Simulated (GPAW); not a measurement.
# Work function of Ga2SSe monolayer at several levels, part 2 of 2

How far do functional and basis move the work function of Ga2SSe monolayer? Where a layer proves gapped, the work function hangs on where the smearing puts the Fermi level, and the band edges take its place.

GPAW 26.7.0; GPAW, PAW setups; layer in a repeated cell with vacuum, relaxation of atoms and in-plane cell (the session's first sound run).

So far, upper work function (eV): step 3 (the slab's potential, PBE, GPAW) 5.13; step 5 (GPAW, PAW setups) 5.36; step 6 (RPBE) 5.05; step 7 (revPBE) 5.04; step 8 (LDA) 5.41.

### Step 9. Real-space grid: mode = "fd"

Level of this step: GPAW, PAW setups; slab in vacuum (GPAW).

A real-space grid is a second complete basis, so it checks the plane-wave result.

run.py

```python
import json
import numpy as np
from ase import Atoms
from gpaw import GPAW

slab = Atoms(
    ['Se', 'Ga', 'Ga', 'S'],
    positions=[
        [0.00000, 2.15534, 7.00000],
        [0.00000, 0.00000, 8.21950],
        [-0.00000, -0.00000, 10.69592],
        [0.00000, 2.15534, 11.74851]],
    cell=[[3.73316, 0.0, 0.0], [-1.86658, 3.23301, 0.0], [0.0, 0.0, 18.7485]],
    pbc=[True, True, False])

slab.calc = GPAW(mode='fd', h=0.18, xc='PBE', kpts={'size': (9, 9, 1), 'gamma': True},
                 occupations={'name': 'fermi-dirac', 'width': 0.05}, nbands='200%',
                 convergence={'density': 1e-05}, maxiter=200,
                 poissonsolver={'dipolelayer': 'xy'},
                 symmetry={'tolerance': 1e-3}, txt='slab.txt')
result = {}
energy = slab.get_potential_energy()
fermi = slab.calc.get_fermi_level()
v = slab.calc.get_electrostatic_potential().mean((0, 1)) - fermi
n = slab.calc.get_pseudo_density().mean((0, 1))
L = slab.cell[2, 2]
z = np.arange(len(v)) * L / len(v)
low, high = slab.positions[:, 2].min(), slab.positions[:, 2].max()
below, above = np.interp([low - 4.8, high + 4.8], z, v)
slopes = [np.interp(x, z, np.gradient(v, z)) for x in (low - 4.8, high + 4.8)]
eps = np.array([[slab.calc.get_eigenvalues(k, s) for k in range(len(slab.calc.get_ibz_k_points()))]
                for s in range(slab.calc.get_number_of_spins())]) - fermi
top, bottom = eps[eps < 0].max(), eps[eps > 0].min()
dipole = slab.get_dipole_moment()[2]
print(f'energy {energy:.4f} eV, Fermi level {fermi:.4f} eV, dipole {dipole:.5f} e A')
print(f'potential 4.8 A off the faces, from the Fermi level: lower {below:.4f} eV, upper {above:.4f} eV')
print(f'slope of the potential there: lower {slopes[0]:.5f}, upper {slopes[1]:.5f} eV/A')
print(f'nearest levels on the mesh: {top:.4f} and {bottom:.4f} eV')
print('magnetic moment', round(slab.get_magnetic_moment(), 3))
result.update(energy=energy, fermi=fermi, dipole=dipole, below=below, above=above, slopes=slopes, edges=[top, bottom],
              z=z.tolist(), v=v.tolist(), n=n.tolist(), positions=slab.positions.tolist(),
              forces=slab.get_forces(apply_constraint=False).tolist(), moments=slab.get_magnetic_moments().tolist())
json.dump(result, open('result.json', 'w'))
```

Run with:

```console
> OMP_NUM_THREADS=1 OPENBLAS_NUM_THREADS=1 python run.py
```

The program printed:

```text
energy -15.7237 eV, Fermi level -5.0085 eV, dipole -0.01867 e A
potential 4.8 A off the faces, from the Fermi level: lower 4.8685 eV, upper 5.1484 eV
slope of the potential there: lower -0.00011, upper 0.00007 eV/A
nearest levels on the mesh: -1.0471 and 0.9721 eV
magnetic moment 0.0
```

Wall time 46 s (1 thread of Arm Neoverse V1, shared host); peak memory 0.32 GiB.

This step gave:

* dipole along the normal: -0.01867 e·Å
* levels nearest the Fermi level on the mesh: -1.047, 0.9721 eV from the Fermi level
* upper work function: 5.148 eV
* lower work function: 4.868 eV
* upper ionisation energy: 6.195 eV

Table of electrostatic potential energy of an electron (without an applied field's), less the Fermi level, planar mean by z:

z (Å), electrostatic potential energy of an electron (without an applied field's), less the Fermi level, planar mean (eV) and a bar from the least value:
```
      0.0        5.0 ##############################
      0.5        4.9 ##############################
      1.0        4.9 ##############################
      1.5        4.9 ##############################
      2.0        4.9 ##############################
      2.5        4.9 ##############################
      3.0        4.9 ##############################
      3.5        4.9 ##############################
      4.0        4.9 ##############################
      4.5        4.8 ##############################
      5.0        4.8 #############################
      5.5        4.4 #############################
      6.0        2.6 ##########################
      6.5       -4.3 #################
      7.0      -16.1 
      7.5       -8.5 ###########
      8.0       -9.1 ##########
      8.5       -7.0 #############
      9.0       -0.1 #######################
      9.5        1.9 #########################
     10.0       -1.0 #####################
     10.5       -8.4 ###########
     11.0       -9.2 ##########
     11.5      -12.1 ######
     12.0       -9.3 ##########
     12.5        1.3 #########################
     13.0        4.3 #############################
     13.5        5.0 ##############################
     14.0        5.1 ##############################
     14.5        5.1 ##############################
     15.0        5.1 ##############################
     15.5        5.1 ##############################
     16.0        5.1 ##############################
     16.5        5.1 ##############################
     17.0        5.1 ##############################
     17.5        5.1 ##############################
     18.0        5.1 ##############################
     18.5        5.1 ##############################
```

The highest filled level lies 1.05 eV under the Fermi level, so the ionisation energy from the upper face is 5.148 + 1.05 = 6.195 eV, against 6.196 eV in the base run.

### Step 10. Atomic orbitals: mode = "lcao"

Atom-centred orbitals end a few angstrom from the surface, which tests how much the density's tail matters.

Edit run.py of step 9 so:

```diff
@@ -15,4 +15,4 @@
 
-slab.calc = GPAW(mode='fd', h=0.18, xc='PBE', kpts={'size': (9, 9, 1), 'gamma': True},
-                 occupations={'name': 'fermi-dirac', 'width': 0.05}, nbands='200%',
+slab.calc = GPAW(mode='lcao', basis='dzp', h=0.18, xc='PBE', kpts={'size': (9, 9, 1), 'gamma': True},
+                 occupations={'name': 'fermi-dirac', 'width': 0.05}, nbands='120%',
                  convergence={'density': 1e-05}, maxiter=200,
```

The program printed:

```text
energy -15.0423 eV, Fermi level -4.7870 eV, dipole -0.02589 e A
potential 4.8 A off the faces, from the Fermi level: lower 4.5930 eV, upper 4.9811 eV
slope of the potential there: lower 0.00000, upper 0.00000 eV/A
nearest levels on the mesh: -1.0589 and 0.9423 eV
magnetic moment 0.0
```

Wall time 43 s (1 thread); peak memory 0.24 GiB.

This step gave:

```yaml
dipole_along_the_normal: -0.02589 e·Å
levels_nearest_the_fermi_level_on_the_mesh: -1.059, 0.9423 eV from the Fermi level
upper_work_function: 4.981 eV
lower_work_function: 4.593 eV
upper_ionisation_energy: 6.040 eV
```

The highest filled level lies 1.06 eV under the Fermi level, so the ionisation energy from the upper face is 4.981 + 1.06 = 6.040 eV, against 6.196 eV in the base run.

### Step 11. Cost and result by level

Times are for 1 thread of Arm Neoverse V1, shared host. Results by setting:

```tsv
no.	run	upper ionisation energy (eV)	time	memory (GiB)
1	pw	6.196	22 s	0.19
2	vdW DF2	6.601	32 s	0.34
3	optPBE vdW	6.432	31 s	0.34
4	RPBE	6.123	23 s	0.19
5	revPBE	6.111	22 s	0.19
6	LDA	6.390	22 s	0.18
7	fd	6.195	46 s	0.32
8	lcao	6.040	43 s	0.24
```

### Step 12. Side by side

Results and costs are gathered.

This step: comparison of work functions, dipole and cost (GPAW 26.7.0).

Ladder, by row:

```tsv
step	code	work function, upper (eV)	work function, lower (eV)	dipole (e Å)	wall time (s)	peak memory (GiB)	threads
pw	GPAW	5.128	4.847	-0.01889	21.61	0.19	1
vdW-DF2	GPAW	5.575	5.255	-0.02153	32.15	0.34	1
optPBE-vdW	GPAW	5.361	5.074	-0.0193	31.12	0.34	1
RPBE	GPAW	5.048	4.762	-0.0193	22.88	0.19	1
revPBE	GPAW	5.04	4.757	-0.01911	21.95	0.19	1
LDA	GPAW	5.409	5.156	-0.01708	21.56	0.18	1
fd	GPAW	5.148	4.868	-0.01867	45.89	0.32	1
lcao	GPAW	4.981	4.593	-0.02589	42.9	0.24	1
```

### Step 13. A changed run

One more run, with changed settings.

This step: GPAW, PAW setups; slab in vacuum (GPAW 26.7.0).

Edit run.py of step 10 so:

```diff
@@ -3,3 +3,3 @@
 from ase import Atoms
-from gpaw import GPAW
+from gpaw import GPAW, PW
 
@@ -15,5 +15,5 @@
 
-slab.calc = GPAW(mode='lcao', basis='dzp', h=0.18, xc='PBE', kpts={'size': (9, 9, 1), 'gamma': True},
-                 occupations={'name': 'fermi-dirac', 'width': 0.05}, nbands='120%',
-                 convergence={'density': 1e-05}, maxiter=200,
+slab.calc = GPAW(mode=PW(400), xc='PBE', kpts={'size': (9, 9, 1), 'gamma': True},
+                 occupations={'name': 'fermi-dirac', 'width': 0.05}, nbands='200%',
+                 convergence={'density': 1e-05}, maxiter=75,
                  poissonsolver={'dipolelayer': 'xy'},
@@ -28,4 +28,4 @@
 low, high = slab.positions[:, 2].min(), slab.positions[:, 2].max()
-below, above = np.interp([low - 4.8, high + 4.8], z, v)
-slopes = [np.interp(x, z, np.gradient(v, z)) for x in (low - 4.8, high + 4.8)]
+below, above = np.interp([low - 1.0, high + 1.0], z, v)
+slopes = [np.interp(x, z, np.gradient(v, z)) for x in (low - 1.0, high + 1.0)]
 eps = np.array([[slab.calc.get_eigenvalues(k, s) for k in range(len(slab.calc.get_ibz_k_points()))]
@@ -35,3 +35,3 @@
 print(f'energy {energy:.4f} eV, Fermi level {fermi:.4f} eV, dipole {dipole:.5f} e A')
-print(f'potential 4.8 A off the faces, from the Fermi level: lower {below:.4f} eV, upper {above:.4f} eV')
+print(f'potential 1.0 A off the faces, from the Fermi level: lower {below:.4f} eV, upper {above:.4f} eV')
 print(f'slope of the potential there: lower {slopes[0]:.5f}, upper {slopes[1]:.5f} eV/A')
```

The program printed:

```text
energy -15.8407 eV, Fermi level -0.9573 eV, dipole -0.01889 e A
potential 1.0 A off the faces, from the Fermi level: lower 2.5791 eV, upper 3.3217 eV
slope of the potential there: lower -6.75147, upper 5.63473 eV/A
nearest levels on the mesh: -1.0687 and 0.9516 eV
magnetic moment 0.0
```

Run time: 22 s. Hardware: 1 thread; peak memory 0.19 GiB.

The run finished. A setting was moved off its sound value on purpose, so it serves as a test and not as the result.

The fault put into the input: the potential probed 1 A off the face (probe = 1.0).

### Step 14. Summary of results

```
work function, upper and lower face (Fermi level placed in the gap by the smearing) : 5.128 and 4.847 eV
ionisation energy from the upper face (highest filled level on the mesh)            : 6.20 eV
electron affinity from the upper face (lowest empty Kohn-Sham level on the mesh)    : 4.18 eV
dipole along the normal                                                             : -0.0189 e Å
```

In words: With plane waves and PBE the ionisation energy from the upper face is 6.20 eV and the Kohn-Sham electron affinity 4.18 eV. The two faces differ by 0.28 eV, the step that the slab's dipole makes (e p/(ε0 A) gives 0.28 eV), so the dipole layer is needed. The levels nearest the Fermi level on the mesh lie 2.02 eV apart, so the slab is gapped there: the smearing puts the Fermi level inside the gap, and from either face the ionisation energy is the work function plus 1.1 eV. Both are Kohn-Sham levels on the mesh, and semilocal gaps are too small, so the affinity tends to come out too large and the ionisation energy too small. Work functions of a gapped slab move with the place of the Fermi level in the gap; over the runs without a planted fault the highest filled level on the mesh lies 6.04 (lcao) to 6.60 eV (vdW-DF2) under the upper vacuum level. The relaxation of atoms and cell ran in a fully periodic cell without the dipole layer, so the atoms of this polar layer felt a small spurious field. The layer's cell and atoms come from the relaxation; spin-orbit coupling and temperature are left out.

[Logs are printed without paths, hosts, clocks, repeated set-up lines and the standing remarks that a program may print on its own settings, such as how far it seeks lower states.]

[Hosts, paths, dates, database ids (printed as entryN), source tags and the programs' standing remarks are cut or masked in the printed files.]
